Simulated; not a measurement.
Entries from a set of simulations; values are calculated unless marked as measured.

```xyz
6
Lattice="3.094 0.000 0.000 -1.547 2.680 0.000 0.000 0.000 42.639" Properties=species:S:1:pos:R:3 subject="The 1T-MgF2 bilayer (AA) between two gates" method="plane-wave DFT, PBE-D3(BJ), built-in PAW (and 1 further level or step)" program="unnamed code" settings_of_one_run="cutoff 420 eV, 30×30×1 k-mesh, Fermi-Dirac occupations, smearing width 0.02585 eV, 2 layers, stack 1T-MgF2 bilayer (AA), gates two, opposite, displacement field 0, PAW set soft 2, distance from the layer to a gate 5 Å" cost="9 runs, 5 min in all on 4 threads of Intel Xeon Platinum 8375C at 2.90GHz (Ice Lake), shared host (the runs of this entry)" notes="The program’s warnings: xc potential rough in thin density." gap_with_uncharged_gates="7.19 eV" electrostatic_distance_between_the_gates="12.3 Å" geometric_distance_between_the_gates="16.3 Å" gap_at_5p43_v_nm="6.05 eV"
F     1.547    0.893   18.150
Mg    0.000    0.000   19.097
F     0.000    1.787   20.039
F     1.547    0.893   22.600
Mg    0.000    0.000   23.542
F     0.000    1.787   24.489
```

[Logs are printed without paths, hosts, clocks, repeated set-up lines and the standing remarks that a program may print on its own settings, such as how far it seeks lower states.]

[Hosts, paths, dates, database ids (printed as entryN), source tags and the programs' standing remarks are cut or masked in the printed files.]

[Maps of the electrostatic potential energy from the program leave out the sawtooth potential of an applied field or a dipole correction, so their vacuum need not be flat; planar profiles and work functions include it.]
